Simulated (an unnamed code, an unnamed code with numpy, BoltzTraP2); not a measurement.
# NaCuCl2 (invented, CuAu-ordered zincblende type): Seebeck coefficient, 600 K against p-type doping, fitted and tested on a withheld row

System: NaCuCl2 (invented, CuAu-ordered zincblende type), 1 Na, 1 Cu and 2 Cl in the cell, space group P-4m2. Cell as run: a = 3.994, b = 3.994, c = 5.788 Å, angles 90.0, 90.0, 90.0°, 4 atoms. From the study “Band extrema and thermoelectric coefficients of NaCuCl2 (invented, CuAu-ordered zincblende type)”.

Method: DFT PBEsol, scalar-relativistic, plane waves, PAW (unnamed code). Settings shared by all rows: cutoff 420 eV. Semilocal functionals usually give gaps that are too small, and light masses that are too light along with them. The structure was built on a prototype and is not known to exist; its stability against other structures was not tested.

Boltzmann transport in rigid bands with a constant relaxation time, without phonon drag. Mean of the diagonal.

Computed values, one withheld:

```
p-type doping (cm⁻³)  Seebeck coefficient, 600 K (μV/K)
            1.000e17                                  ?
            1.000e18                              880.9
            3.000e18                              786.3
            1.000e19                              682.5
            3.000e19                              587.9
            1.000e20                              484.3
            3.000e20                              390.0
            1.000e21                              287.5
```

Q: Fit the rows given and predict the Seebeck coefficient, 600 K at p-type doping = 1.000e17 cm⁻³.

**Law.** For a non-degenerate semiconductor the Seebeck coefficient moves by (k/e) ln 10 = 198 μV/K for each decade of carriers, a straight line in log10 n. Only rows with |S| over 200 μV/K (a picked bound, near the onset of degeneracy) and past any maximum of |S| are used. In symbols, S = c0 + c1 log10 n, with Seebeck coefficient, 600 K in μV/K.

**Fit.** Least squares on 7 rows: the means are 19.4901 for log10 n and 585.629 for the value; the sums about the means are Sxx = 7.00091 and Sxy = -1385.67. So c1 = Sxy/Sxx = -197.927 and c0 = 585.629 − c1 × 19.4901 = 4443.25.

```
p-type doping (cm⁻³)  log10 n  computed     fit  computed − fit
            1.000e18       18     880.9  880.56            0.34
            3.000e18   18.477     786.3  786.15            0.15
            1.000e19       19     682.5  682.64           -0.14
            3.000e19   19.477     587.9  588.23           -0.33
            1.000e20       20     484.3  484.71           -0.41
            3.000e20   20.477     390.0  390.30           -0.30
            1.000e21       21     287.5  286.78            0.72
```

The slope is -198 μV/K a decade, 100 % of the non-degenerate 198.

**Prediction.** At p-type doping = 1.000e17 cm⁻³, log10 n = 17, so the law predicts 1078.49 μV/K. The computed value is 1078.7 μV/K, 0.21 above the prediction (under 0.1 % of it). The row lies beyond the fitted rows, so this is an extrapolation. The miss is smaller than the rms residual of the fit, 0.38.

Wall times in the study that this comes from, which may hold more runs than are used here (unnamed code, PBEsol, NaCuCl2, 4 atoms, cutoff 420 eV), all on 2 threads of AMD EPYC 9R45 (Zen 5), shared host:

| run | k-mesh | dense mesh | runs | wall time |
| --- | --- | --- | --- | --- |
| SCF | 4×4×4 | – | 1 | 0.83 s |
| cell relaxation | 6×6×4 | – | 1 | 9.1 s |
| cell relaxation | 8×8×6 | – | 2 | 9 to 9.5 s each |
| SCF, dense-mesh levels and bands, from a saved state | 8×8×6 | 14×14×10 | 1 | 9.1 s |
| SCF and states at listed k-points, from a saved state | 8×8×6 | – | 1 | 6.9 s |

[Launcher and loader lines and one remark on files are left out of these logs.]

[Logs are printed without paths, hosts, clocks, repeated set-up lines and the standing remarks that a program may print on its own settings, such as how far it seeks lower states.]

[Hosts, paths, dates, database ids (printed as entryN), source tags and the programs' standing remarks are cut or masked in the printed files.]
